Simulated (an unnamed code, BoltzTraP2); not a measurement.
# RbLiH2 (invented, alpha-NaFeO2 type): band edges, effective masses and transport, part 2 of 4

Aim: where do the bands of RbLiH2 (invented, alpha-NaFeO2 type) have their extrema, how heavy are electrons and holes, and what Seebeck coefficient follows?

unnamed code; DFT PBEsol, scalar-relativistic, plane waves, PAW.

So far, gap on the ground-state mesh (eV): step 2 (a first look on a coarse mesh) 2.46; step 3 (relaxing cell and atoms) 2.50.

### Step 4. Relaxing the structure

Band edges move by tens of meV for each per cent of volume, so cell and ions are relaxed before anything is read from the bands.

Contents of input.yaml:

```yaml
crystal:
  lattice:
    - [1.7634681675, 1.0181389934, 6.0582360711]
    - [-1.7634681675, 1.0181389934, 6.0582360711]
    - [0.0, -2.0362774703, 6.0582361579]
  atoms:
    - { symbol: Li, position: [1.0, 0.0, 0.0] }
    - { symbol: Rb, position: [0.5, 0.5, 0.5] }
    - { symbol: H, position: [0.2721119446, 0.2721119446, 0.2721119446] }
    - { symbol: H, position: [0.7278880554, 0.7278880554, 0.7278880554] }
kpoints:
  mp_grid: { grid: [9, 9, 9] }
hamiltonian:
  xc: pbesol
scf:
  occupations: { method: gaussian, width: 0.02 }
output:
  forces: true
  stress: true
  eigenvalues: true
  write_density: true
  write_potential: true
  elf: true
  volumetric_format: npy
relax:
  adjacent_minimum: "off"
  f_tol: 0.005
  max_steps: 80
  cell: { stress_tol: 0.05 }
```

Command:

```console
dft run input.yaml --threads 2 --pin off --max-ram 5120MiB --backend cpu --events-out ev --progress --plain --runs-dir out
```

Numbers of over 12 decimals in the logs are rounded to 6 here.

The program printed:

```text
[...]
Crystal: 4 atoms, lattice volume = 65.264 Å³
Basis set: ecut = 420 eV, 1251 PW (Γ), FFT grids on a1−a2, a2, −a2+a3, exchange–correlation on 48×90×48 points (8 copies of the dense FFT grid, shifted against one another)
Bands: 11, of which v1, the nominal top of the filled ones, is band 7 counted from 1 (6 counted from 0)
Symmetry: 12 space group operations
[...]
k-points: 85 of 729
[...]
SCF iter   1: F=—  HF=-3451.722051 eV  |F-HF|=—  |Δ(HF+E_count)|=         —  Δρ=5.90e-3  dr2=2.28e-2  ethr=1.77e-3  ⟨swp⟩=6.2  Hψ=6911  notcnv=0
[...]
SCF iter   6: F=-3451.714462 eV  HF=-3451.714462 eV  |F-HF|=6.78e-9  |Δ(HF+E_count)|=   6.86e-8  Δρ=3.12e-6  dr2=3.74e-9  ethr=7.14e-10  ⟨swp⟩=9.9  Hψ=6303  notcnv=0
SCF 1 converged in 6 iterations: F = -3451.714462 eV  dr2 = 3.74e-9
[...]
relax step   1: F+E_penalty+E_count = -3451.71446226 eV  Δ(F+E_penalty+E_count) = +0.000e0 eV  max|allowed force component| = 9.492e-3 eV/Å  Δτ_max = 0.0000 Å  P = -0.315 GPa  Ω = 65.264 Å³  (6 SCF iters, dr2 threshold 1.00e-7 eV, accepted)
Crystal: 4 atoms, lattice volume = 64.453 Å³
[...]
SCF iter   4: F=-3451.715534 eV  HF=-3451.715534 eV  |F-HF|=1.72e-8  |Δ(HF+E_count)|=   2.00e-7  Δρ=1.66e-5  dr2=1.26e-7  ethr=1.93e-9  ⟨swp⟩=11.7  Hψ=7659  notcnv=0
SCF 2 converged in 4 iterations: F = -3451.715534 eV  dr2 = 1.26e-7
relax step   2: F+E_penalty+E_count = -3451.71553416 eV  Δ(F+E_penalty+E_count) = -1.072e-3 eV  max|allowed force component| = 2.256e-2 eV/Å  Δτ_max = 0.0080 Å  P = -0.041 GPa  Ω = 64.453 Å³  energy of the carried Pulay correction = +2.439e-4 eV  (4 SCF iters, dr2 threshold 2.70e-7 eV, accepted)
Crystal: 4 atoms, lattice volume = 63.753 Å³
Basis set: ecut = 420 eV, 1245 PW (Γ), FFT grids on a1−a2, a2, −a2+a3, exchange–correlation on 48×90×48 points (8 copies of the dense FFT grid, shifted against one another)
[...]
SCF iter   5: F=-3451.715701 eV  HF=-3451.715701 eV  |F-HF|=2.18e-9  |Δ(HF+E_count)|=   3.65e-8  Δρ=6.31e-6  dr2=1.22e-8  ethr=2.27e-10  ⟨swp⟩=8.2  Hψ=5196  notcnv=0
SCF 3 converged in 5 iterations: F = -3451.715701 eV  dr2 = 1.22e-8
relax step   3: F+E_penalty+E_count = -3451.71570089 eV  Δ(F+E_penalty+E_count) = -1.667e-4 eV  max|allowed force component| = 2.330e-2 eV/Å  Δτ_max = 0.0200 Å  P = +0.077 GPa  Ω = 63.753 Å³  energy of the carried Pulay correction = +4.568e-4 eV  (5 SCF iters, dr2 threshold 3.18e-8 eV, rejected (line search))
[...]
relax step   4: F+E_penalty+E_count = -3451.71592517 eV  Δ(F+E_penalty+E_count) = -3.910e-4 eV  max|allowed force component| = 9.429e-6 eV/Å  Δτ_max = 0.0092 Å  P = -0.001 GPa  Ω = 64.148 Å³  energy of the carried Pulay correction = +3.363e-4 eV  (7 SCF iters, accepted)
[...]
SCF iter   1: F=—  HF=-3451.715620 eV  |F-HF|=—  |Δ(HF+E_count)|=         —  Δρ=2.74e-5  dr2=5.53e-8  ethr=1.12e-6  ⟨swp⟩=3.1  Hψ=9558  notcnv=0
eigensolver tolerance schedule: the retry pair's looser diagonalisation over-reported the residual by 2836.41 of it (diagonalisation noise at an unbounded share of the residual, at the tolerance the schedule requests for it); recorded, not acted on — ethr = c·dr2/N_el stays at c = 1.0e-1
[...]
SCF iter   2: F=—  HF=-3451.715611 eV  |F-HF|=—  |Δ(HF+E_count)|=   9.17e-6  Δρ=1.34e-5  dr2=1.15e-8  ethr=3.95e-10  ⟨swp⟩=2.9  Hψ=1731  notcnv=0
[...]
SCF iter   4: F=-3451.715611 eV  HF=-3451.715611 eV  |F-HF|=8.14e-11  |Δ(HF+E_count)|=   4.45e-9  Δρ=4.44e-7  dr2=3.10e-11  ethr=1.00e-12  ⟨swp⟩=6.0  Hψ=4867  notcnv=0
SCF 5 converged in 4 iterations: F = -3451.715611 eV  dr2 = 3.10e-11
relax step   5: F+E_penalty+E_count = -3451.71561091 eV  Δ(F+E_penalty+E_count) = +3.143e-4 eV  max|allowed force component| = 1.870e-5 eV/Å  Δτ_max = 0.0000 Å  P = -0.005 GPa  Ω = 64.148 Å³  stress off target by 9.70e-3 GPa  SCF on the basis re-selected at this cell (its energy is not comparable with the rows above)  (4 SCF iters)
basis re-selected at this cell: Δ(F+E_penalty+E_count) = +3.143e-4 eV, ΔP = -0.004 GPa vs the last step (what re-selecting the basis moved, of the pressure what is left beyond the Pulay correction that the steps carried, after the strain that the cell walked since its last selection, with what the two solves' SCF thresholds leave and, on support functions, any second-order correction that the steps lacked; it is no m [...]
SCF converged after 4 iterations
Free energy (F): -3451.715611 eV
[...]
Internal energy: -3451.715611 eV  (E = F + TS)
E sigma→0 (E₀):  -3451.715611 eV
Fermi energy:    3.906067 eV
[...]
--- Forces (eV/Å), atoms counted from 1 ---
  atom   1  Li     0.00000000     0.00000000    -0.00000000
  atom   2  Rb     0.00000000     0.00000000     0.00000000
  atom   3  H      0.00000000    -0.00000000    -0.00001870
  atom   4  H      0.00000000     0.00000000     0.00001870
  max |Σ_I F_I| component: 5.26e-31 eV/Å
--- Stress (GPa, compression-positive) ---
       -0.009698      -0.000000       0.000000
       -0.000000      -0.009698       0.000000
        0.000000       0.000000       0.005240
  P = ⅓ Tr σ = -0.0047 GPa (-0.047 kbar)
--- Band table (eV; the first three rows and the last of 85) ---
  k-point 0: bands = [... 3 lower, -7.4726, -7.4726, -0.7794, 2.1946, 5.1578, 9.6136, 9.6136, 11.6650]
  k-point 1: bands = [... 3 lower, -7.7045, -7.5180, -0.5789, 2.1799, 5.5503, 8.7786, 9.9687, 11.2930]
  k-point 2: bands = [... 3 lower, -8.0772, -7.6301, -0.0704, 2.1693, 6.3049, 7.8344, 9.6404, 10.6999]
  k-point 84: bands = [... 3 lower, -7.7041, -7.5181, 0.2357, 0.9403, 6.5770, 8.7552, 9.9134, 9.9240]
--- Relaxed structure (4 steps of the walk, 3 accepted, 1 SCFs on fresh bases) ---
[...]
cell:  # Å, volume = 64.1484 Å³
    - [1.751440, 1.011194, 6.036774]
    - [-1.751440, 1.011194, 6.036774]
    - [0, -2.022388, 6.036775]
  atoms:
    - { symbol: Li, position: [1.0, 5.551115123125783e-17, 5.551115123125783e-17] }
    - { symbol: Rb, position: [0.500000, 0.500000, 0.500000] }
    - { symbol: H, position: [0.272180, 0.272180, 0.272180] }
    - { symbol: H, position: [0.727820, 0.727820, 0.727820] }
```

Wall time 3.5 s (2 threads of AMD EPYC 9R45, shared host); peak memory 0.45 GiB; 6.7 s of CPU time.

The steps of the relaxation:

```csv
step,energy less that of the first step (eV),largest force component (eV/Å),pressure (GPa),volume (Å³)
1,0.0000,0.0095,-0.32,65.26
2,-0.0011,0.0226,-0.04,64.45
3,-0.0012,0.0233,0.08,63.75
4,-0.0015,0.0000,0.00,64.15
5*,-0.0011,0.0000,0.00,64.15
```

Relaxation steps marked * repeat the geometry before them on a plane-wave basis chosen anew for their cell, so energy and pressure can jump there. Relaxation step 3 was tried and not accepted.

The run keeps the 12 symmetry operations that it works with, so distortions that break them were not tested.

```csv
"conventional cell, symmetrised",before,after,change
a (Å),3.527,3.503,-0.7 %
b (Å),3.527,3.503,-0.7 %
c (Å),18.175,18.110,-0.4 %
volume (Å³/atom),16.32,16.04,-1.7 %
```

The relaxed structure:

```cif
data_structure
_symmetry_space_group_name_H-M 'P 1'
_symmetry_Int_Tables_number 1
_cell_length_a 6.3665
_cell_length_b 6.3665
_cell_length_c 6.3665
_cell_angle_alpha 31.936
_cell_angle_beta 31.936
_cell_angle_gamma 31.936
_cell_volume 64.15
loop_
_atom_site_label
_atom_site_type_symbol
_atom_site_fract_x
_atom_site_fract_y
_atom_site_fract_z
_atom_site_occupancy
Li1 Li 0.00000 0.00000 0.00000 1
Rb2 Rb 0.50000 0.50000 0.50000 1
H3 H 0.27218 0.27218 0.27218 1
H4 H 0.72782 0.72782 0.72782 1
```

Numbers from this step:

```
free energy                         : -3451.7156 eV
pressure                            : -0.004719 GPa
energy per atom                     : -862.9289 eV
volume per atom                     : 16.04 Å³
VBM k                               : 0.1111, 0.1111, -0.4444
CBM k                               : 0, 0, 0
gap on the ground-state mesh        : 2.504 eV
direct gap on the ground-state mesh : 2.668 eV
```

Valence density in the ac plane of the conventional cell at fractional y = 0.000, with atoms of Li and Rb and H within 0.2 Å of it. It is the smooth field of the valence electrons, not physical close to the nuclei.

Ten steps, logarithmic in the rise over the least value, from '_' (0.0 e/Å³) to '@' (4.5 e/Å³), each cell a mean:
```
%%##--..................++%%
________....::::::....______
________..::::::::::..______
____..::--====++==--::..____
......::----======--::......
==----::............::::--==
##**==--::..______..::--++**
----::....________....::::--
________............________
______......::::::....______
++++==--::..........::--++++
##%%##**==::......--++##%%%%
######**==::......--++**####
====--::............::::--==
________....::::::....______
__________..........________
====--::..________....::--==
****==--::..______..::--++**
----::::..::::::::....::::--
____..::--====++==--::....__
______..::--======--::..____
________....::::::....______
______......::::......______
@@%%==..................**@@
```
Columns run along a (3.5 Å), rows up along c (18.1 Å), edges of the conventional cell, whose origin can differ from the input's. Atoms in or near the plane, at fractional coordinates: Li at (0.00, 0.00), Rb at (0.00, 0.50), H at (0.00, 0.27), H at (0.00, 0.73).

ELF in the ac plane of the conventional cell at fractional y = 0.000, with atoms of Li and Rb and H within 0.2 Å of it. It is the smooth field of the valence electrons, not physical close to the nuclei.

Ten even steps from '_' (0.10 × 1e-1) to '@' (9.99 × 1e-1), each cell a mean:
```
++==..__..--======::..__::++
______::==++******++--..____
________......::....________
______..==++******++--..____
....__..--++****++==::......
@@%%##==::..........--++##%%
@@@@@@@@##--____..==%%@@@@@@
%%%%##++::..______..--**##%%
........::--------::........
______..--**%%%%##++::______
****==--....::::....::--++**
--++##%%**--____..==##%%##==
++**%%##++::______--**%%##**
====--::..::--==--....::--==
______..--**%%%%##++::..____
::::......::::::::........::
@@@@%%**==..______::++##%%@@
@@@@@@@@**::____..==%%@@@@@@
####++--......::....::--**##
______..--++####**++--..____
______..--==++++++==::______
________......::......______
______::==**####**++--..____
##**::__..::::--::::____==##
```
Columns run along a (3.5 Å), rows up along c (18.1 Å), edges of the conventional cell, whose origin can differ from the input's. Atoms in or near the plane, at fractional coordinates: Li at (0.00, 0.00), Rb at (0.00, 0.50), H at (0.00, 0.27), H at (0.00, 0.73).

Electrostatic potential energy in the ac plane of the conventional cell at fractional y = 0.000, with atoms of Li and Rb and H within 0.2 Å of it. With pseudopotentials it is smooth inside the atoms' cores, unlike the true potential.

Values in eV, 24 rows by 14 columns, each cell a mean:
```
-19 -14  -5   2   5   7   7   8   7   6   4   0  -8 -16
  4   4   5   6   6   7   7   7   7   7   6   5   5   4
  5   5   5   5   4   4   4   4   4   4   5   5   5   5
  4   3   3   2   0  -2  -4  -4  -3  -1   1   2   3   4
  5   5   4   3   1  -1  -3  -3  -2   0   2   3   4   5
  3   5   6   6   6   5   4   4   4   5   6   6   6   4
-30 -14   4   7   7   6   6   6   6   7   7   6  -1 -21
  6   7   7   7   6   5   4   4   5   6   6   7   7   6
  7   7   7   7   6   5   5   5   5   6   6   7   7   7
  6   6   6   6   7   7   7   7   7   7   7   6   6   6
-10  -7  -3   1   3   5   5   6   5   4   3   0  -5  -8
-39 -39 -35 -18  -4   1   3   3   2   0  -8 -26 -37 -39
-37 -35 -29 -14  -3   2   3   4   3   1  -5 -20 -32 -36
 -2  -1   1   3   5   6   6   6   6   5   4   3   0  -2
  7   7   7   7   7   7   6   6   7   7   7   7   7   7
  8   8   7   7   6   5   5   4   5   5   6   7   7   8
  1   4   7   7   6   5   5   5   5   6   7   7   6   3
-28 -13   4   7   7   6   6   6   6   7   7   6   0 -20
  6   6   6   6   5   4   3   3   3   4   5   6   6   6
  4   4   3   2   0  -2  -4  -5  -4  -1   1   3   4   4
  4   4   3   2   1  -1  -2  -3  -2   0   2   3   3   4
  5   5   5   5   5   5   5   5   5   5   5   5   5   5
  2   3   4   5   6   7   7   7   7   7   6   5   4   2
-26 -20  -8   1   5   6   7   8   7   6   4  -2 -13 -23
```
Columns run along a (3.5 Å; values clipped at the 3rd and 97th percentile), rows up along c (18.1 Å), edges of the conventional cell, whose origin can differ from the input's. Atoms in or near the plane, at fractional coordinates: Li at (0.00, 0.00), Rb at (0.00, 0.50), H at (0.00, 0.27), H at (0.00, 0.73).

### Step 5. Tighter thresholds

The runs that follow take small differences, which need a base closer to rest than an ordinary relaxation gives.

Contents of input.yaml:

```yaml
crystal:
  lattice:
    - [1.7514397948, 1.0111944086, 6.036774417]
    - [-1.7514397948, 1.0111944086, 6.036774417]
    - [0.0, -2.0223883025, 6.0367745032]
  atoms:
    - { symbol: Li, position: [1.0, 0.0, 0.0] }
    - { symbol: Rb, position: [0.5, 0.5, 0.5] }
    - { symbol: H, position: [0.2721795053, 0.2721795053, 0.2721795053] }
    - { symbol: H, position: [0.7278204947, 0.7278204947, 0.7278204947] }
kpoints:
  mp_grid: { grid: [9, 9, 9] }
hamiltonian:
  xc: pbesol
scf:
  occupations: { method: fixed }
output:
  forces: true
  stress: true
  eigenvalues: true
relax:
  adjacent_minimum: "off"
  f_tol: 0.001
  max_steps: 60
  cell: { stress_tol: 0.01 }
```

The program printed:

```text
[...]
Crystal: 4 atoms, lattice volume = 64.148 Å³
Basis set: ecut = 420 eV, 1245 PW (Γ), FFT grids on a1−a3, a2−a3, a3, exchange–correlation on 48×48×90 points (8 copies of the dense FFT grid, shifted against one another)
Bands: 11, of which v1, the nominal top of the filled ones, is band 7 counted from 1 (6 counted from 0)
Symmetry: 12 space group operations
[...]
cell:  # Å, volume = 64.1484 Å³
    - [1.751440, 1.011194, 6.036774]
    - [-1.751440, 1.011194, 6.036774]
    - [0.0, -2.022388, 6.036775]
  atoms:
    - { symbol: Li, position: [1.000000, 5.551115123125783e-17, 0.0] }
    - { symbol: Rb, position: [0.5, 0.5, 0.5] }
    - { symbol: H, position: [0.2721795053, 0.2721795053, 0.272180] }
    - { symbol: H, position: [0.7278204947, 0.7278204947, 0.7278204947] }
[key lines of the parts left out:]
SCF converged after 6 iterations
Free energy (F): -3451.715611 eV
Fermi energy:    2.654066 eV
P = ⅓ Tr σ = -0.0047 GPa (-0.047 kbar)
```

The job ended after 1.5 s (2 threads; peak memory 0.42 GiB; 2.8 s of CPU time).

Little changed from the start: no atom moved by 0.005 Å and no cell edge by 0.1 %.

Numbers from this step:

```yaml
pressure: -0.004723 GPa
```

### Step 6. Bands over the whole zone

Transport needs the bands over the whole zone. They are solved at fixed density on 18×18×18 points, with empty bands.

input.yaml, the sections that differ from step 5:

```yaml
kpoints:
  mp_grid: { grid: [9, 9, 9] }
  band_path:
    path:
      - [[0.0, 0.0, 0.0], [0.5, 0.5, 0.5], [0.81462789, 0.18537211, 0.5]]
      - [[0.5, -0.18537211, 0.18537211], [0.5, 0.0, 0.0], [0.0, 0.0, 0.0], [0.34268606, -0.34268606, 0.0]]
      - [[0.65731394, 0.0, 0.34268606], [0.5, 0.0, 0.5], [0.0, 0.0, 0.0]]
    npoints: 8
scf:
  occupations: { method: gaussian, width: 0.01 }
  n_extra_bands: 10
output:
  eigenvalues: true
  boltztrap: { nscf_kmesh: [18, 18, 18] }
checkpoint:
  read: start.run
  write: ck
  compress: false
  write_wavefunctions: false
  write_every: 100000
# crystal, hamiltonian: as in step 5
# relax: removed
```

The program printed:

```text
Warning: checkpoint.read: basis.xc_grid differs: saved 2, current 1 (points along each axis for each point of the dense box; where the key is left out runs that use forces, runs that use the stress, dielectric runs by a finite field, finite-displacement phonons, runs of phonons.displacement_patterns under a GGA or a meta-GGA, phonons by method: dfpt, dielectric runs by the response, runs on support functions, runs on [...]
[...]
Crystal: 4 atoms, lattice volume = 64.148 Å³
Basis set: ecut = 420 eV, 1245 PW (Γ), FFT grids on a1−a3, a2−a3, a3
Bands: 17, of which v1, the nominal top of the filled ones, is band 7 counted from 1 (6 counted from 0)
Symmetry: 12 space group operations
[...]
k-points: 85 of 729
[...]
SCF iter   3: F=-3451.715623 eV  HF=-3451.715623 eV  |F-HF|=4.23e-11  |Δ(HF+E_count)|=  9.00e-11  Δρ=4.16e-7  dr2=8.54e-11  ethr=2.04e-12  ⟨swp⟩=1.0  Hψ=3490  notcnv=0
SCF 1 converged in 3 iterations: F = -3451.715623 eV  dr2 = 8.54e-11
[...]
NSCF: frozen V_eff on 59 k-points
[...]
SCF converged after 3 iterations
Free energy (F): -3451.715623 eV
[...]
Internal energy: -3451.715623 eV  (E = F + TS)
E sigma→0 (E₀):  -3451.715623 eV
Fermi energy:    3.905971 eV
[...]
--- Band table (eV; the first three rows and the last of 85) ---
  k-point 0: bands = [... 3 lower, -7.4725, -7.4725, -0.7794, 2.1946, 5.1578, 9.6137, 9.6137, 11.6650, ... 6 higher]
  k-point 1: bands = [... 3 lower, -7.7045, -7.5179, -0.5789, 2.1799, 5.5503, 8.7786, 9.9687, 11.2930, ... 6 higher]
  k-point 2: bands = [... 3 lower, -8.0771, -7.6301, -0.0704, 2.1693, 6.3049, 7.8344, 9.6404, 10.6999, ... 6 higher]
  k-point 84: bands = [... 3 lower, -7.7040, -7.5181, 0.2357, 0.9404, 6.5771, 8.7552, 9.9134, 9.9240, ... 6 higher]
```

Wall time 3.4 s (2 threads); peak memory 0.57 GiB.

Electronic bands along the path, in eV, zero at the Fermi level of the run; v1 is the highest filled band, c1 the lowest empty one:

```csv
point,v2,v1,c1,c2,c3,c4
Γ,-4.68,-1.71,1.25,5.71,5.71,7.76
halfway,-4.37,-2.34,1.80,5.69,5.69,7.04
T,-3.73,-3.22,2.33,5.67,5.67,6.66
halfway,-3.32,-2.08,3.38,3.68,4.43,4.61
H2,-2.13,-1.82,2.71,3.08,3.59,4.29
jump to H0,-2.13,-1.82,2.71,3.08,3.59,4.29
halfway,-2.62,-1.45,2.03,3.28,3.35,5.22
L,-2.98,-1.24,1.38,2.73,3.92,5.98
halfway,-3.82,-1.73,2.46,3.85,5.37,6.48
Γ,-4.68,-1.71,1.25,5.71,5.71,7.76
halfway,-3.52,-1.76,3.22,3.29,4.64,5.84
S0,-1.99,-1.96,2.73,3.08,3.50,4.47
jump to S2,-1.99,-1.96,2.73,3.08,3.50,4.47
halfway,-2.18,-2.02,1.81,3.56,4.17,5.23
F,-2.28,-2.14,1.24,3.60,4.18,6.00
halfway,-3.70,-1.91,2.62,3.85,4.82,7.05
Γ,-4.68,-1.71,1.25,5.71,5.71,7.76
```

The electronic bands as a text plot (rows in eV, shown from -4.7 to 5.3 only; labels by their first letter):

```
    5.0 |        + +++    +                  ++     +
    4.6 |       + +     ++       +  +    ++ +  +++++     ++++ +
    4.2 |          +++++      +++  +         +++    +++++    +
    3.8 |        ++      +  ++   ++        + ++ +  +  ++  +++
    3.4 |        ++    ++ ++   ++           +    +++++  ++
    3.0 |       +  +++++++ ++ +              +++++
    2.6 |     ++      ++ +   +    +        +   + +++       ++
    2.1 |   ++            +      + +                      +  +
    1.7 | ++               ++ +++   +    ++         ++   +    +
    1.3 |+                   +       ++++             +++      ++
    0.9 |
    0.5 |
    0.1 |
   -0.3 |
   -0.8 |
   -1.2 |                  ****
   -1.6 |*         ****  **    **************                 ***
   -2.0 | *       *    **                    *****************
   -2.4 |  *     *    *  *                     *     ****
   -2.8 |   *   *    *    ****               **          *
   -3.2 |    ***  ***         ***                         *
   -3.6 |    *****               **         *              **
   -4.1 |   *                      *       *                 *
   -4.5 |***                        *******                   ***
         Γ   T        H|H    L         Γ         S|S   F        Γ
```

On this path the gap is indirect, 2.48 eV, with the valence top at L and the conduction bottom at F. The least direct gap is 2.62 eV.

(Continued in part 3 of 4.)

[Launcher and loader lines and one remark on files are left out of these logs.]

[Logs are printed without paths, hosts, clocks, repeated set-up lines and the standing remarks that a program may print on its own settings, such as how far it seeks lower states.]

[Hosts, paths, dates, database ids (printed as entryN), source tags and the programs' standing remarks are cut or masked in the printed files.]
